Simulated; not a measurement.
# Settings and their price: Al(111)/C(110) interface (116 atoms)

The cell holds 116 atoms: 20 Al and 96 C. Its edges and angles: a = 7.577 Å, b = 9.920 Å, c = 22.532 Å, α = 90.0°, β = 90.0°, γ = 109.1°. It derives from Al and C. Fcc Al(111), 2 repeat layers, 10 surface cells, strained +0.00 and -0.00 %; diamond-structure C(110), 6 layers, 8 cells, +0.13 and -1.67 %; outer planes 1.85 Å apart, 12 Å of vacuum above; not relaxed, displaced by a Gaussian of 0.02 Å. Regions: Al, 20 atoms (20 Al); C, 96 atoms (96 C). Vacuum lies along c.

Geometry: as built.

Reference run: Kohn-Sham DFT, PBE, PAW (set soft_2), plane waves, cutoff 420 eV, k-mesh 2×2×1, gaussian smearing of 0.05 eV.

| Property | Result |
| --- | --- |
| r.m.s. force component | 1.392 eV/Å |
| spacing of highest filled and lowest empty level | 0.0133 eV |
| SCF cycles | 14 |
| time | 59 s on 8 threads of Arm Neoverse V2, shared host |

Q: Estimate how much each variant changes the results, and its time and memory.
- support functions high
- accuracy high
- cutoff 250 eV
- rPW86 exchange with PBE correlation+rVV10
- norm-conserving potentials (1116 eV)
- isolated slab (cell lengthened by the program)
- repeat of the reference

Each row is set against the plane-wave reference (Kohn-Sham DFT, PBE, PAW (set soft_2), plane waves; r.m.s. force component 1.39 eV/Å). Energies are set beside the reference only for runs with its functional, potentials and electron count. Times are for 8 threads of Arm Neoverse V2, shared host. The reference's time includes the DOS, ELF and grids, which some other runs skip.

| run | Δ force, r.m.s. (meV/Å) | share of r.m.s. force (%) | Δ energy (meV/atom) | cycles | time | host memory (GiB) |
| --- | --- | --- | --- | --- | --- | --- |
| reference | - | - | - | 14 | 59 s | 9.9 |
| support functions high | 0.555 | 0.0399 | -3.34 | 20 | 3.3 min | 6.1 |
| accuracy high | 0.003 | 2.0e-4 | 0 | 14 | 56 s | 10 |
| cutoff 250 eV | 180 | 12.9 | 363 | 15 | 31 s | 5.0 |
| rPW86 exchange with PBE correlation+rVV10 | 46.5 | 3.34 | - | 15 | 66 s | 10 |
| norm-conserving potentials (1116 eV) | 5.42 | 0.389 | - | 16 | 3.6 min | 13 |
| isolated slab (cell lengthened by the program) | 5.64 | 0.406 | 1.01 | 14 | 2.2 min | 11 |
| repeat of the reference | 0 | 0 | 0 | 14 | 55 s | 9.9 |

Among the changes of functional, dispersion, potentials or spin set against this reference, rPW86 exchange with PBE correlation+rVV10 moves the forces most, by 46 meV/Å r.m.s. (3.3 %). Among numerical settings the force difference runs from 0.003 meV/Å (accuracy high) to 180 meV/Å (cutoff 250 eV). At 116 atoms the run with support functions high takes roughly 3.4 times the time of plane waves (whose run also made extra analyses, so the like-for-like ratio is larger), in 20 SCF cycles against 14. Differences between support functions and plane waves include what basis error the plane-wave run still has. The slab bears a dipole and has periodic images along its normal, so a spurious field crosses the vacuum. The main run has no spin polarisation, so any moments at edges, vacancies or dangling bonds can't form in it.

[Hosts, paths, dates, database ids (printed as entryN), source tags and the programs' standing remarks are cut or masked in the printed files.]
